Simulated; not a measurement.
# 1T-HfS2 bilayer (AB) in a perpendicular field

What dipole does a perpendicular field induce in the 1T-HfS2 bilayer (AB), and does the gap follow? A positive field points along +c.

Method: plane-wave DFT, PBE-D3(BJ), built-in PAW.

## (1) Set-up

The cell holds 6 atoms: 4 S and 2 Hf. Its edges and angles: a = 3.640 Å, b = 3.640 Å, c = 49.824 Å, α = 90.0°, β = 90.0°, γ = 120.0°. Regions: layer 1: 1T-HfS2, 3 atoms (2 S and 1 Hf); layer 2: 1T-HfS2, 3 atoms (2 S and 1 Hf). Vacuum lies along c.

## (2) Relaxation

The starting cell is a guess, so the in-plane lattice and the atoms are relaxed first, with the slab cut off from its images along the normal.

Input file input.yaml:

```yaml
crystal:
  lattice:
    - [3.64, 0.0, 0.0]
    - [-1.82, 3.1523324698, 0.0]
    - [0.0, 0.0, 49.824318383]
  atoms:
    - { symbol: S, position: [0.6666666667, 0.3333333333, 0.4054245127] }
    - { symbol: Hf, position: [0.0, 0.0, 0.437659366] }
    - { symbol: S, position: [0.3333333333, 0.6666666667, 0.4698942194] }
    - { symbol: S, position: [0.0, 0.0, 0.5301057806] }
    - { symbol: Hf, position: [0.3333333333, 0.6666666667, 0.562340634] }
    - { symbol: S, position: [0.6666666667, 0.3333333333, 0.5945754873] }
  periodic: [true, true, false]
kpoints:
  mp_grid: { grid: [12, 12, 1] }
hamiltonian:
  xc: pbe
  dispersion: d3bj
scf:
  occupations: { method: fermi_dirac, width: 0.05 }
  convergence: { dr2_threshold: 1.0e-09 }
relax:
  f_tol: 0.004
  max_steps: 90
  cell: {}
output:
  write_potential: true
  write_density: true
  volumetric_format: npy
```

Command:

```console
> dft run input.yaml --threads 4 --pin off --max-ram 8192MiB --backend cpu --events-out ev --progress --plain --runs-dir out
```

Numbers of over 12 decimals in the logs are rounded to 6 here.

What it wrote:

```text
Warning: relax.cell: scf.convergence.dr2_threshold = 1e-9 eV is looser than the 1.59022901987e-10 eV advised for a relaxation that steers and ends on the stress (1e-10 eV for each atom of the cell: 6, times the square of relax.cell.stress_2d_tol = 0.05 N/m over 19.4 Å (the atoms' height at the walk's start and 5 Å past either face), 2.574e-2 GPa, over a crystal's default 0.05). What an SCF threshold leaves in a stress goes as its square root, and in the free energy as the threshold itself, and one threshold admits the most on a small cell: [figures from the program's tests cut] Set scf.convergence.dr2_threshold to 1.59022901987e-10 eV or tighter. [rest of the remark cut]
Engine: dft, aarch64-unknown-linux-gnu
Pseudopotentials: kind: paw
Pseudopotential: S, paw, valence charge 6, recommended cutoff 420 eV (normal), S.paw
Pseudopotential: Hf, paw, valence charge 26, recommended cutoff 420 eV (normal), Hf.paw
Functional definition: PBE
  parameter kappa = 0.804
  parameter beta = 0.066725
  exchange = pbe_x(kappa = kappa, mu = beta*pi^2/3)
  correlation = pbe_c(beta = beta)
Crystal: 6 atoms, lattice volume = 571.709 Å³
Basis set: ecut = 420 eV, 11003 PW (Γ), exchange–correlation on 50×50×720 points (8 copies of the dense FFT grid, shifted against one another)
Bands: 46, of which v1, the nominal top of the filled ones, is band 38 counted from 1 (37 counted from 0)
Symmetry: 12 space group operations
Space group: P-3m1 (ITA 164), of the structure as read, at distance tolerance 8.3e-5 Å
k-points: 19 of 144
Non-local potential: S, projectors of the file, l = 0: 2, l = 1: 2, l = 2: 2
Non-local potential: Hf, projectors of the file, l = 0: 3, l = 1: 2, l = 2: 2, l = 3: 3
PAW form: soft (Blöchl's): semilocal exchange-correlation on the pseudo side does not see the compensation charge
PAW one-centre angular grid: S, 110 points (default); XC on 64 Gauss nodes
PAW one-centre angular grid: Hf, 590 points (default); XC on 64 Gauss nodes
Initial density: superposition of atomic densities (neutral atoms: chi_scale 0, normalization atom), corrected by the library's trained network
Initial wavefunctions: pseudopotential atomic-orbital guess
Functional: x = pbe(κ = 0.804, μ = 0.219515), c = pbe(β = 0.066725)
SCF iter   1: F=—  HF=-35061.404256 eV  |F-HF|=—  |Δ(HF+E_count)|=         —  Δρ=7.42e-4  dr2=3.81e-3  ethr=1.77e-3  ⟨swp⟩=10.4  Hψ=4835  notcnv=0  defer=5
preconditioner: auto → Resta (q_TF=auto, 1.949 Å⁻¹)  ε∞=2.1  [insulator: Δε(μ)=0.696 eV  Ē_g=11.510 eV  σ=0.050 eV  W_gap=1.00  n_scr=30 (ndim 8)  ℏωp=12.0 eV  f_vac=0.743  D(μ)=0.00/eV (n_scr^D=0)  ε∞_Penn≈2.1  vacuum switching on, ρ_ref=9.6e-3 e/Å³]
SCF iter   2: F=—  HF=-35061.406200 eV  |F-HF|=—  |Δ(HF+E_count)|=   1.94e-3  Δρ=4.24e-4  dr2=1.24e-3  ethr=5.02e-6  ⟨swp⟩=4.2  Hψ=2862  notcnv=0  defer=41
SCF iter   3: F=—  HF=-35061.406829 eV  |F-HF|=—  |Δ(HF+E_count)|=   6.30e-4  Δρ=2.65e-4  dr2=2.09e-3  ethr=1.63e-6  ⟨swp⟩=3.0  Hψ=1401  notcnv=0  defer=41
SCF iter   4: F=—  HF=-35061.406850 eV  |F-HF|=—  |Δ(HF+E_count)|=   2.04e-5  Δρ=1.02e-4  dr2=1.04e-4  ethr=1.63e-6  ⟨swp⟩=2.5  Hψ=1086  notcnv=0  defer=41
SCF iter   5: F=—  HF=-35061.406956 eV  |F-HF|=—  |Δ(HF+E_count)|=   1.07e-4  Δρ=4.02e-5  dr2=1.34e-5  ethr=1.37e-7  ⟨swp⟩=3.1  Hψ=1544  notcnv=0  defer=41
SCF iter   6: F=—  HF=-35061.407085 eV  |F-HF|=—  |Δ(HF+E_count)|=   1.28e-4  Δρ=1.26e-5  dr2=6.48e-7  ethr=1.77e-8  ⟨swp⟩=3.2  Hψ=1723  notcnv=0  defer=41
SCF iter   7: F=—  HF=-35061.407138 eV  |F-HF|=—  |Δ(HF+E_count)|=   5.34e-5  Δρ=6.08e-6  dr2=1.52e-7  ethr=8.53e-10  ⟨swp⟩=3.1  Hψ=2025  notcnv=0  defer=41
SCF iter   8: F=—  HF=-35061.407138 eV  |F-HF|=—  |Δ(HF+E_count)|=   1.18e-7  Δρ=2.11e-6  dr2=1.63e-8  ethr=2.00e-10  ⟨swp⟩=3.1  Hψ=1863  notcnv=0  defer=41
SCF iter   9: F=—  HF=-35061.407138 eV  |F-HF|=—  |Δ(HF+E_count)|=   8.89e-8  Δρ=7.01e-7  dr2=1.80e-9  ethr=2.15e-11  ⟨swp⟩=3.3  Hψ=1998  notcnv=0  defer=41
SCF iter  10: F=-35061.407138 eV  HF=-35061.407138 eV  |F-HF|=2.91e-11  |Δ(HF+E_count)|=   4.21e-9  Δρ=8.83e-8  dr2=4.46e-11  ethr=1.32e-12  ⟨swp⟩=11.3  Hψ=7103  notcnv=0
SCF 1 converged in 10 iterations: F = -35061.407138 eV  dr2 = 4.46e-11
  greatest PAW one-centre occupation: 0.999 electrons in one spin orbital (limit 2), on the Hf atom at site 4 (counted from 0), in its partial waves of l = 0
relax step   1: F+E_penalty+E_count = -35061.40713796 eV  Δ(F+E_penalty+E_count) = +0.000e0 eV  max|allowed force component| = 1.767e0 eV/Å  Δτ_max = 0.0000 Å  P = -8.220 N/m  Ω = 571.709 Å³  fix = [c, alpha, beta]  reactions: c -0.000 N/m  (10 SCF iters, accepted)
Crystal: 6 atoms, lattice volume = 564.874 Å³
Basis set: ecut = 420 eV, 10895 PW (Γ), exchange–correlation on 50×50×720 points (8 copies of the dense FFT grid, shifted against one another)
Initial density: handed on by an earlier stage of this run
Initial wavefunctions: those handed on with the density
iter 1 solved again at ethr=7.32e-4 eV; its pass at ethr=3.10e-3 eV (dr2=5.56e-1 eV) is discarded
SCF iter   1: F=—  HF=-35062.103749 eV  |F-HF|=—  |Δ(HF+E_count)|=         —  Δρ=5.58e-3  dr2=6.69e-1  ethr=7.32e-4  ⟨swp⟩=2.4  Hψ=5914  notcnv=0
eigensolver tolerance schedule calibrated: the retry pair's looser diagonalisation under-reported the residual by θ = 0.17 (0.27/decade); ethr = c·dr2/N_el runs at the constant in force after the calibration composes with the one it found (an armed cap, an earlier calibration), c = 1.4e-2
preconditioner: auto → Resta (q_TF=auto, 1.953 Å⁻¹)  ε∞=2.1  [insulator: Δε(μ)=1.113 eV  Ē_g=11.753 eV  σ=0.050 eV  W_gap=1.00  n_scr=30 (ndim 8)  ℏωp=12.1 eV  f_vac=0.751  D(μ)=0.00/eV (n_scr^D=0)  ε∞_Penn≈2.1  vacuum switching on, ρ_ref=1.0e-2 e/Å³]
SCF iter   2: F=—  HF=-35061.972908 eV  |F-HF|=—  |Δ(HF+E_count)|=   1.31e-1  Δρ=2.65e-3  dr2=8.37e-2  ethr=1.21e-4  ⟨swp⟩=6.1  Hψ=2874  notcnv=0
SCF iter   3: F=—  HF=-35061.952572 eV  |F-HF|=—  |Δ(HF+E_count)|=   2.03e-2  Δρ=1.07e-3  dr2=7.09e-3  ethr=1.51e-5  ⟨swp⟩=3.7  Hψ=2514  notcnv=0  defer=3
SCF iter   4: F=—  HF=-35061.951378 eV  |F-HF|=—  |Δ(HF+E_count)|=   1.19e-3  Δρ=3.81e-4  dr2=1.19e-3  ethr=1.28e-6  ⟨swp⟩=3.1  Hψ=2071  notcnv=0  defer=3
SCF iter   5: F=—  HF=-35061.951260 eV  |F-HF|=—  |Δ(HF+E_count)|=   1.18e-4  Δρ=1.68e-4  dr2=6.43e-4  ethr=2.15e-7  ⟨swp⟩=3.8  Hψ=2038  notcnv=0  defer=3
SCF iter   6: F=—  HF=-35061.951231 eV  |F-HF|=—  |Δ(HF+E_count)|=   2.90e-5  Δρ=8.20e-5  dr2=8.28e-5  ethr=1.16e-7  ⟨swp⟩=3.8  Hψ=1900  notcnv=0  defer=3
SCF iter   7: F=—  HF=-35061.951217 eV  |F-HF|=—  |Δ(HF+E_count)|=   1.39e-5  Δρ=3.17e-5  dr2=6.91e-6  ethr=1.50e-8  ⟨swp⟩=3.7  Hψ=2087  notcnv=0  defer=3
[...]
SCF iter   4: F=—  HF=-35062.006593 eV  |F-HF|=—  |Δ(HF+E_count)|=   3.76e-3  Δρ=1.18e-3  dr2=1.21e-2  ethr=9.17e-5  ⟨swp⟩=2.3  Hψ=1304  notcnv=0  defer=36
SCF iter   5: F=—  HF=-35062.006003 eV  |F-HF|=—  |Δ(HF+E_count)|=   5.90e-4  Δρ=3.42e-4  dr2=5.90e-4  ethr=1.59e-5  ⟨swp⟩=2.9  Hψ=1510  notcnv=0  defer=36
SCF iter   6: F=—  HF=-35062.006170 eV  |F-HF|=—  |Δ(HF+E_count)|=   1.68e-4  Δρ=9.75e-5  dr2=8.14e-5  ethr=7.77e-7  ⟨swp⟩=3.1  Hψ=1961  notcnv=0  defer=36
SCF iter   7: F=—  HF=-35062.006239 eV  |F-HF|=—  |Δ(HF+E_count)|=   6.81e-5  Δρ=2.94e-5  dr2=2.78e-6  ethr=1.07e-7  ⟨swp⟩=2.9  Hψ=1914  notcnv=0  defer=36
SCF iter   8: F=—  HF=-35062.006290 eV  |F-HF|=—  |Δ(HF+E_count)|=   5.10e-5  Δρ=1.45e-5  dr2=1.40e-6  ethr=3.65e-9  ⟨swp⟩=3.5  Hψ=2127  notcnv=0  defer=36
SCF iter   9: F=—  HF=-35062.006289 eV  |F-HF|=—  |Δ(HF+E_count)|=   1.82e-7  Δρ=2.21e-6  dr2=2.80e-8  ethr=1.85e-9  ⟨swp⟩=3.1  Hψ=1754  notcnv=0  defer=36
SCF iter  10: F=—  HF=-35062.006289 eV  |F-HF|=—  |Δ(HF+E_count)|=   1.26e-8  Δρ=7.34e-7  dr2=3.15e-9  ethr=3.69e-11  ⟨swp⟩=3.4  Hψ=2124  notcnv=0  defer=36
SCF iter  11: F=—  HF=-35062.006289 eV  |F-HF|=—  |Δ(HF+E_count)|=   2.08e-9  Δρ=2.20e-7  dr2=1.35e-9  ethr=1.32e-12  ⟨swp⟩=12.1  Hψ=7383  notcnv=0
SCF iter  12: F=-35062.006289 eV  HF=-35062.006289 eV  |F-HF|=0.00e0  |Δ(HF+E_count)|=  6.55e-11  Δρ=1.32e-7  dr2=6.73e-10  ethr=1.32e-12  ⟨swp⟩=10.3  Hψ=5686  notcnv=0
SCF 3 converged in 12 iterations: F = -35062.006289 eV  dr2 = 6.73e-10
relax step   3: F+E_penalty+E_count = -35062.00628938 eV  Δ(F+E_penalty+E_count) = -5.501e-2 eV  max|allowed force component| = 6.505e-2 eV/Å  Δτ_max = 0.1930 Å  P = -0.443 N/m  Ω = 565.052 Å³  energy of the carried Pulay correction = +1.956e-4 eV  fix = [c, alpha, beta]  reactions: c -0.000 N/m  (12 SCF iters, accepted)
[...]
relax step   4: F+E_penalty+E_count = -35062.00695617 eV  Δ(F+E_penalty+E_count) = -6.668e-4 eV  max|allowed force component| = 6.117e-3 eV/Å  Δτ_max = 0.0224 Å  P = -0.083 N/m  Ω = 564.155 Å³  energy of the carried Pulay correction = +2.222e-4 eV  fix = [c, alpha, beta]  reactions: c -0.000 N/m  (10 SCF iters, accepted)
[...]
relax step   5: F+E_penalty+E_count = -35062.00706314 eV  Δ(F+E_penalty+E_count) = -1.070e-4 eV  max|allowed force component| = 9.321e-4 eV/Å  Δτ_max = 0.0072 Å  P = +0.021 N/m  Ω = 563.583 Å³  energy of the carried Pulay correction = +2.391e-4 eV  fix = [c, alpha, beta]  reactions: c +0.000 N/m  (9 SCF iters, accepted)
Initial wavefunctions: pseudopotential atomic-orbital guess (no wavefunctions were taken with the density)
iter 1 solved again at ethr=1.38e-7 eV; its pass at ethr=3.10e-3 eV (dr2=1.05e-4 eV) is discarded
SCF iter   1: F=—  HF=-35062.006595 eV  |F-HF|=—  |Δ(HF+E_count)|=         —  Δρ=6.33e-6  dr2=4.00e-8  ethr=1.38e-7  ⟨swp⟩=6.7  Hψ=9838  notcnv=0  defer=1
eigensolver tolerance schedule: the retry pair's looser diagonalisation over-reported the residual by 2616.89 of it (diagonalisation noise at 0.13 of the residual, at the tolerance the schedule requests for it); recorded, not acted on — ethr = c·dr2/N_el stays at c = 1.0e-1
preconditioner: auto → Resta (q_TF=auto, 1.954 Å⁻¹)  ε∞=2.1  [insulator: Δε(μ)=1.045 eV  Ē_g=11.711 eV  σ=0.050 eV  W_gap=1.00  n_scr=30 (ndim 8)  ℏωp=12.1 eV  f_vac=0.753  D(μ)=0.00/eV (n_scr^D=0)  ε∞_Penn≈2.1  vacuum switching on, ρ_ref=9.9e-3 e/Å³]
SCF iter   2: F=—  HF=-35062.006802 eV  |F-HF|=—  |Δ(HF+E_count)|=   2.07e-4  Δρ=3.99e-6  dr2=3.63e-8  ethr=5.27e-11  ⟨swp⟩=4.8  Hψ=3303  notcnv=0
SCF iter   3: F=—  HF=-35062.006802 eV  |F-HF|=—  |Δ(HF+E_count)|=  2.76e-10  Δρ=2.01e-6  dr2=6.38e-9  ethr=4.77e-11  ⟨swp⟩=2.1  Hψ=1573  notcnv=0
SCF iter   4: F=—  HF=-35062.006802 eV  |F-HF|=—  |Δ(HF+E_count)|=   7.49e-9  Δρ=8.46e-7  dr2=8.05e-9  ethr=8.39e-12  ⟨swp⟩=3.1  Hψ=1999  notcnv=0
SCF iter   5: F=-35062.006802 eV  HF=-35062.006802 eV  |F-HF|=4.22e-10  |Δ(HF+E_count)|=  2.76e-10  Δρ=2.95e-7  dr2=4.59e-10  ethr=1.32e-12  ⟨swp⟩=15.8  Hψ=8388  notcnv=0
SCF 6 converged in 5 iterations: F = -35062.006802 eV  dr2 = 4.59e-10
relax step   6: F+E_penalty+E_count = -35062.00680190 eV  Δ(F+E_penalty+E_count) = +2.612e-4 eV  max|allowed force component| = 9.959e-4 eV/Å  Δτ_max = 0.0000 Å  P = +0.024 N/m  Ω = 563.583 Å³  fix = [c, alpha, beta]  reactions: c +0.000 N/m  stress off target by 2.41e-2 N/m on what of the cell is left free  SCF on the basis re-selected at this cell (its energy is not comparable with the rows above)  (5 SCF iters)
basis re-selected at this cell: Δ(F+E_penalty+E_count) = +2.612e-4 eV, ΔP = +0.003 N/m vs the last step (what re-selecting the basis moved, of the pressure what is left beyond the Pulay correction that the steps carried, after the strain that the cell walked since its last selection, with what the two solves' SCF thresholds leave and, on support functions, any second-order correction that the steps lacked; it is no m [...]
SCF converged after 5 iterations
Free energy (F): -35062.006802 eV
Harris-Foulkes:  -35062.006802 eV  (|F-HF|=4.22e-10)
Internal energy: -35062.006800 eV  (E = F + TS)
E sigma→0 (E₀):  -35062.006801 eV
Entropy (-TS):   -0.000002 eV (-0.000 meV/atom)
Fermi energy:    -5.807726 eV
--- Per-component energies (eV) ---
  E_band       = -1579.331134
  E_kinetic    = 1269.038093
  E_local      = -425680.926177  (includes V_loc(G=0)·N_el)
  E_nonlocal   = -2373.626230
  E_hartree    = 211628.853620
  E_xc         = -988.284544
  E_vxc        = -881.660666  (∫ρ·V_xc dr)
  E_paw        = -16254.917331  (= ΣΔE_a)
  E_vpaw       = 2830.129155  (= ΣTr[D̂ρ^β])
  E_aug_tail   = 0.000004  (compensation charges beyond the density's cutoff)
  E_ewald      = 197339.513335
  E_disp       = -1.657571  (pairwise vdW)
  E_smearing   = -0.000002  (= −TS)
  E_closure    = -0.000000  (closes the sum)
  Σ components = -35062.006802   (vs F -35062.006802, Δ=0.00e0)
--- Forces (eV/Å), atoms counted from 1 ---
  atom   1  S     -0.00000000     0.00000000    -0.00012974
  atom   2  Hf    -0.00000000    -0.00000000     0.00072871
  atom   3  S      0.00000000    -0.00000000     0.00099588
  atom   4  S      0.00000000     0.00000000    -0.00099588
  atom   5  Hf    -0.00000000     0.00000000    -0.00072871
  atom   6  S     -0.00000000    -0.00000000     0.00012974
  max |Σ_I F_I| component: 1.85e-17 eV/Å
--- 2D stress c σ (N/m, compression-positive) ---
        0.024088      -0.000000      -0.000000
       -0.000000       0.024088       0.000000
       -0.000000       0.000000       0.000000
  P = ½ c Tr σ = 0.0241 N/m
--- Band table (eV; the first three rows and the last of 19) ---
  k-point 0: bands = [... 34 lower, -6.3844, -6.3844, -6.3128, -6.3128, -4.2910, -4.2910, -4.2749, -4.2749, ... 4 higher]
  k-point 1: bands = [... 34 lower, -6.8258, -6.6379, -6.5912, -6.5127, -4.2797, -4.2379, -4.0447, -4.0110, ... 4 higher]
  k-point 2: bands = [... 34 lower, -7.0554, -6.9804, -6.8939, -6.5875, -4.4816, -4.3678, -3.5285, -3.4805, ... 4 higher]
  k-point 18: bands = [... 34 lower, -8.2579, -8.2339, -7.9329, -7.9329, -3.5201, -3.5201, -2.8161, -2.7157, ... 4 higher]
  the weakly bound empty levels are not read free of the cell's end (no_gap_told)
--- Relaxed structure (5 steps of the walk, 5 accepted, 1 SCFs on fresh bases) ---
  F+E_penalty+E_count = -35062.00680190 eV   max|allowed force component| = 9.959e-4 eV/Å   (the final SCF, on the basis selected at the relaxed cell)
  cell:  # Å, volume = 563.5834 Å³
    - [3.614041, 0, 0]
    - [-1.807021, 3.129852, 0]
    - [0, 0, 49.824318383]
  atoms:
    - { symbol: S, position: [0.666667, 0.333333, 0.411224] }
    - { symbol: Hf, position: [-2.8383805483888036e-18, 0, 0.440461] }
    - { symbol: S, position: [0.333333, 0.666667, 0.469629] }
    - { symbol: S, position: [-2.685265562076267e-19, 0, 0.530371] }
    - { symbol: Hf, position: [0.333333, 0.666667, 0.559539] }
    - { symbol: S, position: [0.666667, 0.333333, 0.588776] }
```

The job ended after 2.1 min (4 threads of Arm Neoverse N1, shared host; peak memory 1.3 GiB; 8.2 min of CPU time).

Step by step:

```csv
step,energy less that of the first step (eV),largest force component (eV/Å),volume (Å³)
1,0.0000,1.7673,571.71
2,-0.5441,0.5524,564.87
3,-0.5992,0.0651,565.05
4,-0.5998,0.0061,564.15
5,-0.5999,0.0009,563.58
6*,-0.5997,0.0010,563.58
```

Relaxation steps marked * repeat the geometry before them on a plane-wave basis chosen anew for their cell, so energy and pressure can jump there.

Forces are held to the 12 operations that the run works with; a distortion that breaks them can't arise in this run.

```csv
cell as run,before,after,change
a (Å),3.640,3.614,-0.7 %
b (Å),3.640,3.614,-0.7 %
```

The atoms that moved most (Å, along periodic axes as changes of fractional coordinates times the final cell, across vacuum about the mean position):

```csv
atom,dx,dy,dz,length
S1,0.000,0.000,0.289,0.289
S6,0.000,0.000,-0.289,0.289
Hf2,0.000,0.000,0.140,0.140
Hf5,0.000,0.000,-0.140,0.140
S3,0.000,0.000,-0.013,0.013
S4,0.000,0.000,0.013,0.013
```

The relaxed structure:

```xyz
6
Lattice="3.6140 0.0000 0.0000 -1.8070 3.1299 0.0000 0.0000 0.0000 49.8243" Properties=species:S:1:pos:R:3
S     1.8070    1.0433   20.4890
Hf    0.0000    0.0000   21.9457
S     0.0000    2.0866   23.3990
S     0.0000    0.0000   26.4254
Hf    0.0000    2.0866   27.8786
S     1.8070    1.0433   29.3354
```

The lattice constant a goes from 3.640 to 3.614 Å.

[end of part 1 of 3]

[Logs are printed without paths, hosts, clocks, repeated set-up lines and the standing remarks that a program may print on its own settings, such as how far it seeks lower states.]

[Hosts, paths, dates, database ids (printed as entryN), source tags and the programs' standing remarks are cut or masked in the printed files.]

[Maps of the electrostatic potential energy from the program leave out the sawtooth potential of an applied field or a dipole correction, so their vacuum need not be flat; planar profiles and work functions include it.]
